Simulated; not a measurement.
Records of electronic-structure calculations.

```cif
data_pbo2
_symmetry_space_group_name_H-M 'P 1'
_symmetry_Int_Tables_number 1
_cell_length_a 3.2240
_cell_length_b 3.2240
_cell_length_c 28.7000
_cell_angle_alpha 90.000
_cell_angle_beta 90.000
_cell_angle_gamma 120.000
_cell_volume 258.34
loop_
_atom_site_label
_atom_site_type_symbol
_atom_site_fract_x
_atom_site_fract_y
_atom_site_fract_z
_atom_site_occupancy
Pb1 Pb 0.33333 0.66667 0.34843 1
O2 O 0.66667 0.33333 0.39297 1
O3 O 0.66667 0.33333 0.30389 1
_calc_subject 'PbO2 monolayer (2H): relaxing the cell for a phonon run'
_calc_method 'DFT PBEsol, scalar-relativistic, plane waves, PAW; PAW set soft_1'
_calc_program 'unnamed code'
_calc_settings_of_one_run 'cutoff 420 eV, 18×18×1 k-mesh, Methfessel-Paxton occupations, smearing width 0.2 eV, PAW set soft 1'
_calc_cost '3 runs, 88 s in all on 4 threads of Arm Neoverse V2, shared host (the runs of this entry)'
_calc_notes 'Values taken over the cell’s volume include its vacuum. Spin-orbit coupling is left out, which can matter for the heavy elements here. The PAW files were made for PBE and serve the other functionals too. The starting cell was built on a prototype and not taken from a measurement.'
_calc_space_group_after_relaxation_within_0p01_a 'P-6m2'
_calc_lattice_constant_a '3.224 Å'
_calc_lattice_constant_b '3.224 Å'
_calc_area_per_atom '3 Å²'
```

[Logs are printed without paths, hosts, clocks, repeated set-up lines and the standing remarks that a program may print on its own settings, such as how far it seeks lower states.]

[Hosts, paths, dates, database ids (printed as entryN), source tags and the programs' standing remarks are cut or masked in the printed files.]
